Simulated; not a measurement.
**What NaNF6 (built on the sites of a database entry of NaSbF6) distorts into**

Aim: this structure of NaNF6 (built on the sites of a database entry of NaSbF6) is to be tested for unstable modes, and one is followed downhill.

Main program and level: unnamed code; DFT PBEsol, scalar-relativistic, plane waves, PAW.

This is a report of a sequence of runs, with most program output left out.

The structure was built from a prototype and need not be the compound's stable phase.

### Step 1. The starting structure

Symmetry: Fm-3m, No. 225, cubic system. Conventional cell: a = 7.777 Å, b = 7.777 Å, c = 7.777 Å, α = 90.00°, β = 90.00°, γ = 90.00°. Na has 6 F at 2.33 Å nearest. Nearest to N lie 6 F at 1.55 Å. Nearest to F lie 1 N at 1.55 Å and 1 Na at 2.33 Å. Farther neighbours and most contacts between anions are not listed.

Structure file:

```cif
data_structure
_symmetry_space_group_name_H-M 'Fm-3m'
_symmetry_Int_Tables_number 225
_cell_length_a 7.7766
_cell_length_b 7.7766
_cell_length_c 7.7766
_cell_angle_alpha 90.000
_cell_angle_beta 90.000
_cell_angle_gamma 90.000
_cell_volume 470.30
loop_
_atom_site_label
_atom_site_type_symbol
_atom_site_symmetry_multiplicity
_atom_site_Wyckoff_symbol
_atom_site_fract_x
_atom_site_fract_y
_atom_site_fract_z
_atom_site_occupancy
Na1 Na 4 b 0.50000 0.00000 0.00000 1
N1 N 4 a 0.00000 0.00000 0.00000 1
F1 F 24 e 0.19986 0.00000 0.00000 1
```

### Step 2. Response at finite wavevector

The cell comes from relaxations at this level that are not shown. Stability and thermal properties need the whole zone. Linear response on a 2×2×2 q mesh gives force constants as far as a supercell of that size would, and the tensors from the zone-centre run are typed in so that the long-range dipole term is interpolated apart.

Input file input.yaml:

```yaml
crystal:
  lattice:
    - [0.0, 3.8883187031, 3.8883187031]
    - [3.8883187031, 0.0, 3.8883187031]
    - [3.8883187031, 3.8883187031, 0.0]
  atoms:
    - { symbol: Na, position: [0.5, 0.5, 0.5] }
    - { symbol: "N", position: [0.0, 0.0, 0.0] }
    - { symbol: F, position: [0.8001369953, 0.1998630047, 0.1998630047] }
    - { symbol: F, position: [0.1998630047, 0.8001369953, 0.1998630047] }
    - { symbol: F, position: [0.1998630047, 0.8001369953, 0.8001369953] }
    - { symbol: F, position: [0.8001369953, 0.1998630047, 0.8001369953] }
    - { symbol: F, position: [0.1998630047, 0.1998630047, 0.8001369953] }
    - { symbol: F, position: [0.8001369953, 0.8001369953, 0.1998630047] }
kpoints:
  mp_grid: { grid: [6, 6, 6] }
hamiltonian:
  xc: pbesol
scf:
  occupations: { method: fixed }
output:
  eigenvalues: true
phonons:
  method: dfpt
  qmesh: [2, 2, 2]
  temperatures: { t_max: 1000, t_step: 50 }
  qpath:
    path:
      - [[0.0, 0.0, 0.0], [0.5, 0.0, 0.5], [0.625, 0.25, 0.625]]
      - [[0.375, 0.375, 0.75], [0.0, 0.0, 0.0], [0.5, 0.5, 0.5], [0.5, 0.25, 0.75], [0.5, 0.0, 0.5]]
    npoints: 10
  non_analytic_term:
    high_frequency_dielectric_tensor: [[1.9293, 0.0, 0.0], [0.0, 1.9293, 0.0], [0.0, 0.0, 1.9293]]
    born_effective_charges:
      - { species: Na, tensor: [[1.2919, 0.0, 0.0], [0.0, 1.2919, 0.0], [0.0, 0.0, 1.2919]] }
      - { species: "N", tensor: [[3.3514, 0.0, 0.0], [0.0, 3.3514, 0.0], [0.0, 0.0, 3.3514]] }
      - { species: F, tensor: [[-1.6037, 0.0, 0.0], [0.0, -0.359, 0.0], [0.0, 0.0, -0.359]] }
      - { species: F, tensor: [[-0.359, 0.0, 0.0], [0.0, -1.6037, 0.0], [0.0, 0.0, -0.359]] }
      - { species: F, tensor: [[-1.6037, 0.0, 0.0], [0.0, -0.359, 0.0], [0.0, 0.0, -0.359]] }
      - { species: F, tensor: [[-0.359, 0.0, 0.0], [0.0, -1.6037, 0.0], [0.0, 0.0, -0.359]] }
      - { species: F, tensor: [[-0.359, 0.0, 0.0], [0.0, -0.359, 0.0], [0.0, 0.0, -1.6037]] }
      - { species: F, tensor: [[-0.359, 0.0, 0.0], [0.0, -0.359, 0.0], [0.0, 0.0, -1.6037]] }
    source: "zone-centre run at this cell"
```

The run is started by

```bash
$ dft run input.yaml --threads 8 --pin off --max-ram 14336MiB --backend cpu --events-out ev --progress --plain --runs-dir out
```

Wall time 60 s (8 threads of Arm Neoverse V2, shared host); peak memory 1.4 GiB; 7.4 min of CPU time.

This step gave:

| Item | Value |
| --- | --- |
| gap on the k-mesh | 1.878 eV |
| volume per atom | 14.70 Å³ |
| sum-rule residual before enforcement | 2.46e-4 eV/Å² |
| lowest frequency on the path | -69.87 cm⁻¹ |
| point group | m-3m |
| highest frequency on the path or at a solved wavevector | 783.5 cm⁻¹ |
| highest optical mode at the zone centre (no LO-TO term) | 691.2 cm⁻¹ |
| lowest optical zone-centre mode | -69.87 cm⁻¹ |
| lowest mode on the q mesh (acoustic modes at Γ apart) | -69.87 cm⁻¹ |

Frequencies (cm⁻¹) solved at each irreducible wavevector; negative means imaginary. Frequencies by wavevector, by row:

```tsv
q in reciprocal lattice units	star	mode 1	mode 2	mode 3	mode 4	mode 22	mode 23	mode 24
0 0 0	1	-69.9	-69.9	-69.9	0	691.2	691.2	691.2
0 0 -0.5	4	-69.4	-69.4	-67.5	42	676.2	676.2	781.4
0 -0.5 -0.5	3	-69.6	-63.8	-63.8	-15.1	696.6	696.6	715.9
```

Interpolated from a 2×2×2 q mesh, with the LO-TO term (at Γ the limit along the path; where Γ stands inside the path, tables give the limit on arrival). The phonon branches at the labelled points (cm⁻¹):

```tsv
point	branch 1	branch 2	branch 3	branch 4	branch 21	branch 22	branch 23	branch 24
Γ	-70	-70	-70	0	617	691	691	784
halfway	-70	-68	-68	5	617	695	695	751
X	-70	-64	-64	-15	616	697	697	716
halfway	-70	-64	-64	-12	616	694	702	714
U	-69	-66	-65	2	617	686	709	716
jump to K	-69	-66	-65	2	617	686	709	716
halfway	-69	-69	-68	9	618	677	697	768
Γ	-70	-70	-70	0	617	691	691	784
halfway	-70	-70	-69	33	618	684	684	782
L	-69	-69	-68	42	618	676	676	781
halfway	-69	-68	-66	44	617	681	691	750
W	-68	-68	-64	4	617	700	705	705
halfway	-69	-65	-64	-10	617	698	699	712
X	-70	-64	-64	-15	616	697	697	716
```

Symmetry leaves 3 wavevectors to solve. The lowest mode among them, the acoustic zeros apart, lies at Γ and is imaginary, 69.9i cm⁻¹, so the energy falls along it.

### Step 3. The mode frozen in, largest atomic shift 0 Å

The mode followed lies at Γ with frequency 69.9i cm⁻¹ and is 3-fold degenerate, the softest among the wavevectors solved. At small amplitude the distorted cell has space group no. 87 by a symmetry search on the positions. The undistorted cell that holds it gives the zero of energy on the same k mesh.

input.yaml, the sections that differ from step 2:

```yaml
scf:
  occupations: { method: gaussian, width: 0.02 }
output:
  forces: true
  stress: true
  eigenvalues: true
# crystal, kpoints, hamiltonian: as in step 2
# phonons: removed
```

Run time: 0.68 s. Hardware: 8 threads; peak memory 0.49 GiB.

This step gave:

- pressure: 0.006614 GPa
- energy from the undistorted cell: 0 meV/atom

At this level the gap is 1.88 eV on the k-mesh of the self-consistent run, which can miss the band edges.

### Step 4. The mode frozen in, largest atomic shift 0.32 Å

The atoms are moved along the unstable eigenvector, the largest shift by 0.32 Å, with the cell fixed.

Input file input.yaml:

```yaml
crystal:
  lattice:
    - [0.0, 3.8883187031, 3.8883187031]
    - [3.8883187031, 0.0, 3.8883187031]
    - [3.8883187031, 3.8883187031, 0.0]
  atoms:
    - { symbol: Na, position: [0.5, 0.5, 0.5] }
    - { symbol: "N", position: [0.0, 0.0, 0.0] }
    - { symbol: F, position: [0.8412858857, 0.2410118951, 0.1587141143] }
    - { symbol: F, position: [0.1998630047, 0.8001369953, 0.1998630047] }
    - { symbol: F, position: [0.1587141143, 0.7589881049, 0.8412858857] }
    - { symbol: F, position: [0.8001369953, 0.1998630047, 0.8001369953] }
    - { symbol: F, position: [0.2410118951, 0.1587141143, 0.7589881049] }
    - { symbol: F, position: [0.7589881049, 0.8412858857, 0.2410118951] }
kpoints:
  mp_grid: { grid: [6, 6, 6] }
hamiltonian:
  xc: pbesol
scf:
  occupations: { method: gaussian, width: 0.02 }
output:
  forces: true
  stress: true
  eigenvalues: true
  write_density: true
  write_potential: true
  elf: true
  volumetric_format: npy
```

Run time: 1.6 s. Hardware: 8 threads; peak memory 0.56 GiB.

This step gave:

```
pressure                         : -2.163 GPa
gap on the k-mesh                : 1.687 eV
energy from the undistorted cell : -2.936 meV/atom
```

The energy, extrapolated to zero smearing, is -2.94 meV/atom against the undistorted cell.

The run ends at a pressure of -2.16 GPa, with forces up to 0.53 eV/Å.

### Step 5. Energy along the mode, all amplitudes (two of the runs are shown above)

An imaginary frequency means negative curvature, so the energy should fall and then rise again as anharmonic terms take over.

Numbers from this step:

```
depth at the lowest point sampled  : 2.936 meV/atom
largest atomic shift at that point : 0.32 Å
```

Table of energy from the parent by largest atomic shift:

```tsv
largest atomic shift (Å)	energy from the parent (meV/atom)
0.000	0
0.040	-0.135
0.080	-0.52
0.140	-1.44
0.220	-2.77
0.320	-2.94
0.450	3.74
0.600	28.4
```

Displacement at unit largest shift by atom:

```tsv
atom	x (Å)	y (Å)	z (Å)	size
Na1	0.00	0.00	0.00	0.00
N2	0.00	0.00	0.00	0.00
F3	0.00	0.00	1.00	1.00
F4	0.00	0.00	0.00	0.00
F5	0.00	0.00	-1.00	1.00
F6	0.00	0.00	0.00	0.00
F7	-1.00	0.00	0.00	1.00
F8	1.00	0.00	0.00	1.00
```

The lowest of the steps tried is at 0.32 Å, 2.94 meV/atom below the parent; the bottom of the well need not coincide with a step.

### Step 6. Relaxation from the frozen mode

Starting from the lowest point found, all atoms and the cell are let go, so that strain and other modes of the same symmetry can join in.

input.yaml: that of step 4 with these lines changed.

```diff
@@ -19,3 +19,3 @@
 scf:
-  occupations: { method: gaussian, width: 0.02 }
+  occupations: { method: fixed }
 output:
@@ -24,5 +24,6 @@
   eigenvalues: true
-  write_density: true
-  write_potential: true
-  elf: true
-  volumetric_format: npy
+relax:
+  adjacent_minimum: "off"
+  f_tol: 0.002
+  max_steps: 120
+  cell: { stress_tol: 0.03 }
```

The job ended after 24 s (8 threads; peak memory 0.58 GiB; 2.9 min of CPU time).

The steps of the relaxation:

```tsv
step	energy less that of the first step (eV)	largest force component (eV/Å)	pressure (GPa)	volume (Å³)
1	0.0000	0.5270	-2.16	117.58
2	-0.0418	0.3109	-1.13	116.03
3	-0.1116	0.0794	0.26	112.50
4	-0.1644	0.2135	-0.27	109.21
5	-0.1643	0.1367	-0.36	110.89
6	-0.1683	0.1099	-0.40	111.28
7	-0.1774	0.0569	0.00	110.26
8	-0.1777	0.0262	0.13	110.25
9	-0.1752	0.0024	-0.03	110.77
10	-0.1761	0.0011	-0.01	110.59
11*	-0.1534	0.0027	-0.44	110.59
12	-0.1665	0.0035	0.02	108.57
13	-0.1664	0.0046	-0.02	108.60
14	-0.1664	0.0001	0.00	108.60
15*	-0.1571	0.0006	-0.10	108.60
16	-0.1592	0.0003	-0.02	108.21
17*	-0.1573	0.0004	-0.03	108.21
18	-0.1580	0.0004	0.00	108.08
19*	-0.1573	0.0004	0.00	108.08
```

Relaxation steps marked * repeat the geometry before them on a plane-wave basis chosen anew for their cell, so energy and pressure can jump there.

The run keeps the 8 symmetry operations that it works with, so distortions that break them were not tested.

```tsv
conventional cell, symmetrised	before	after	change
a (Å)	5.499	5.278	-4.0 %
b (Å)	5.499	5.278	-4.0 %
c (Å)	7.777	7.759	-0.2 %
volume (Å³/atom)	14.70	13.51	-8.1 %
```

The atoms that moved most (Å, as changes of fractional coordinates times the final cell):

```tsv
atom	dx	dy	dz	length
F3	-0.125	0.000	0.430	0.447
F8	0.430	0.000	0.125	0.447
F7	-0.430	0.000	-0.125	0.447
F5	0.125	0.000	-0.430	0.447
F4	0.000	0.019	0.000	0.019
F6	0.000	-0.019	0.000	0.019
```

This step gave:

| Item | Value |
| --- | --- |
| pressure | -0.004517 GPa |
| gap on the k-mesh | 1.987 eV |
| volume per atom | 13.51 Å³ |

The distorted start has space group I4/m; the relaxation ends in I4/m.

### Step 7. The new phase in its own primitive cell

The relaxed structure is symmetrised, reduced to its primitive cell and relaxed tightly, as its phonons need.

Input file input.yaml:

```yaml
crystal:
  lattice:
    - [-2.6392185599, 2.6392185599, 3.8792977345]
    - [2.6392185599, -2.6392185599, 3.8792977345]
    - [2.6392185599, 2.6392185599, -3.8792977345]
  atoms:
    - { symbol: Na, position: [0.5, 0.5, 0.0] }
    - { symbol: "N", position: [0.0, 0.0, 0.0] }
    - { symbol: F, position: [0.0844066491, 0.2818106671, 0.3662173163] }
    - { symbol: F, position: [0.2023190423, 0.2023190423, 0.0] }
    - { symbol: F, position: [0.9155933509, 0.7181893329, 0.6337826837] }
    - { symbol: F, position: [0.7976809577, 0.7976809577, 0.0] }
    - { symbol: F, position: [0.7181893329, 0.0844066491, 0.802595982] }
    - { symbol: F, position: [0.2818106671, 0.9155933509, 0.197404018] }
kpoints:
  mp_grid: { grid: [6, 6, 6] }
hamiltonian:
  xc: pbesol
scf:
  occupations: { method: fixed }
output:
  forces: true
  stress: true
  eigenvalues: true
relax:
  adjacent_minimum: "off"
  f_tol: 0.001
  max_steps: 60
  cell: { stress_tol: 0.01 }
```

The job ended after 2.8 s (8 threads; peak memory 0.54 GiB; 20 s of CPU time).

Little changed from the start: no atom moved by 0.005 Å and no cell edge by 0.1 %.

This step gave:

```
pressure           : -0.004523 GPa
direct gap on mesh : 1.987 eV
```

The largest force component left is 0.35 meV/Å and the pressure is -0.005 GPa, within the tolerances set. The cell now holds 13.51 Å³/atom.

### Step 8. Modes of the new phase

A relaxed structure may still be a saddle point, so its zone-centre modes are computed. The response to a homogeneous field gives the Born charges and the dielectric tensor.

input.yaml: that of step 7 with these lines changed.

```diff
@@ -10,3 +10,3 @@
     - { symbol: F, position: [0.2023190423, 0.2023190423, 0.0] }
-    - { symbol: F, position: [0.9155933509, 0.7181893329, 0.6337826837] }
+    - { symbol: F, position: [0.9155933509, 0.7181893329, 0.6337826838] }
     - { symbol: F, position: [0.7976809577, 0.7976809577, 0.0] }
@@ -21,9 +21,6 @@
 output:
-  forces: true
-  stress: true
   eigenvalues: true
-relax:
-  adjacent_minimum: "off"
-  f_tol: 0.001
-  max_steps: 60
-  cell: { stress_tol: 0.01 }
+phonons:
+  method: dfpt
+  dielectric: true
+  rigid_motions: translations
```

Elapsed: 99 s, on 8 threads; peak memory 1.8 GiB; 12 min of CPU time.

This step gave:

| Item | Value |
| --- | --- |
| sum-rule residual before enforcement | 1.11e-4 eV/Å² |
| miss of the charge sum rule | 0.001856 e |
| estimated error of the dielectric tensor | 0.005026 |
| estimated error of the Born charges | 0.01521 e |
| point group | 4/m |
| highest optical mode at the zone centre (no LO-TO term) | 686.0 cm⁻¹ |
| lowest optical zone-centre mode | -55.91 cm⁻¹ |
| mean high-frequency dielectric constant | 2.124 |
| largest Born charge (third of the trace) | 3.482 e |
| top of the zone-centre spectrum with the field | 787.6 cm⁻¹ |

Without the LO-TO term. Patterns of degenerate modes are one choice out of their space. The modes at Γ (shares of kinetic energy by element, %) (negative means imaginary):

```tsv
mode	frequency (cm⁻¹)	symmetry	Na %	N %	F %
1	-55.9	Eg	0	0	100
2	-55.9	Eg	0	0	100
3	0.0	acoustic	15	9	75
4	0.0	acoustic	15	9	75
5	0.0	acoustic	15	9	75
6	47.0	Eu	81	0	18
7	47.0	Eu	81	0	18
8	77.6	Ag	0	0	100
9	135.8	Au	79	0	20
10	312.7	Eu	0	3	97
11	312.7	Eu	0	3	97
12	313.2	Bu	0	0	100
13	321.9	Au	5	25	70
14	340.7	Ag	0	0	100
15	341.4	Eu	3	21	76
16	341.4	Eu	3	21	76
17	377.5	Bg	0	0	100
18	461.1	Eg	0	0	100
19	461.1	Eg	0	0	100
20	494.6	Bg	0	0	100
21	599.5	Ag	0	0	100
22	675.7	Eu	0	66	34
23	675.7	Eu	0	66	34
24	686.0	Au	1	65	34
```

Displacements in mode 2 (-55.9 cm⁻¹), the largest set to 1:
```
Na1  0.00  0.00  0.00
N2   0.00  0.00  0.00
F3   0.00  0.00 -0.11
F4  -0.19  1.00  0.00
F5   0.00  0.00  0.11
F6   0.19 -1.00  0.00
F7   0.00  0.00  0.98
F8   0.00  0.00 -0.98
```

Displacements in mode 24 (686.0 cm⁻¹), the largest set to 1:
```
Na1  0.00  0.00 -0.09
N2   0.00  0.00  1.00
F3   0.00  0.00 -0.27
F4   0.00  0.00  0.22
F5   0.00  0.00 -0.27
F6   0.00  0.00  0.22
F7   0.00  0.00 -0.27
F8   0.00  0.00 -0.27
```

Optical modes at the zone centre, without and with the macroscopic field of the longitudinal modes; each column is sorted by frequency, so a row need not hold one and the same mode. Modes with and without the field, by row:

```tsv
rank among optical modes	no field (cm⁻¹)	q along (1, 0, 0) (cm⁻¹)	q along (0, 0, 1) (cm⁻¹)
1	-55.9	-55.9	-55.9
2	-55.9	-55.9	-55.9
3	47	47	47
4	47	77.6	47
5	77.6	135.8	77.6
6	135.8	141.2	200.6
7	312.7	312.7	312.7
8	312.7	313.2	312.7
9	313.2	317.2	313.2
10	321.9	321.9	340.7
11	340.7	340.7	341.4
12	341.4	341.4	341.4
13	341.4	377.5	377.5
14	377.5	445.8	461.1
15	461.1	461.1	461.1
16	461.1	461.1	466.7
17	494.6	494.6	494.6
18	599.5	599.5	599.5
19	675.7	675.7	675.7
20	675.7	686	675.7
21	686	777.5	787.6
```

Born charge (rows field, columns displacement) (e), principal values of the symmetric part by kind of site:

```tsv
atom	atoms with these values	low	middle	high	mean
Na1	1	1.21	1.21	1.30	1.24
N2	1	3.47	3.47	3.50	3.48
F3	4	-1.50	-0.44	-0.38	-0.77
F4	2	-1.65	-0.41	-0.41	-0.82
```

In full for N2:

```
 3.47  0.09  0.00
-0.09  3.47  0.00
 0.00  0.00  3.50
```

High-frequency dielectric tensor:

```
2.18 0.00 0.00
0.00 2.18 0.00
0.00 0.00 2.02
```

Transverse modes; imaginary modes are left out. Infrared lines, with heights relative to the strongest:

```tsv
position (cm⁻¹)	lines merged	relative intensity
47	1	39
78	1	0.0
136	1	29
313	2	17
322	1	52
341	2	79
378	1	0.0
461	1	0.0
495	1	0.0
600	1	0.0
676	1	100
686	1	42
```

Before it was imposed, the acoustic sum rule was missed by 1.1e-4 eV/Å² and the charge sum rule by 0.0019 e. Small misses are needed for a sound result but don't prove that mesh and cutoff are converged. The lowest optical mode is imaginary, 55.9i cm⁻¹, so the energy falls along it.

### Step 9. Outcome

* unstable mode of the parent: q = (0, 0, 0), 70i cm⁻¹
* depth at the lowest point sampled: 2.94 meV/atom
* largest atomic shift at that point: 0.32 Å
* space group reached (within 0.01 Å): I4/m
* energy gained over the parent (first relaxation, on the mesh of the frozen mode): 22.6 meV/atom
* volume per atom, phase reached: 13.5 Å³
* gap on the k-mesh, phase reached: 1.99 eV
* lowest optical zone-centre mode, phase reached: -55.9 cm⁻¹
* highest optical mode at the zone centre (no LO-TO term), phase reached: 686 cm⁻¹

What this shows: Along this mode the structure falls into I4/m, 22.6 meV/atom below the parent. At the parent's cell the well is 2.936 meV/atom deep on the steps tried, with its lowest point at a shift of 0.32 Å. Relaxing atoms and cell changes the gain by +19.66 meV/atom against the lowest step (energies at zero smearing). Most of the total comes from this relaxation. The new phase still has an imaginary mode at the zone centre of its cell, so it is a saddle point on the way to a lower structure. Of the 4 patterns followed to their end from this parent, this one ends 26.6 meV/atom above the lowest, R-3. Each path keeps the symmetry of its pattern, so a lower phase may lie along a pattern not tried. The program warns that the interpolation holds no quadrupole term, so branches close to Γ can be off in this crystal. The starting cell was built on a prototype and not taken from a measurement, so the phase need not exist.

[Logs are printed without paths, hosts, clocks, repeated set-up lines and the standing remarks that a program may print on its own settings, such as how far it seeks lower states.]

[Hosts, paths, dates, database ids (printed as entryN), source tags and the programs' standing remarks are cut or masked in the printed files.]
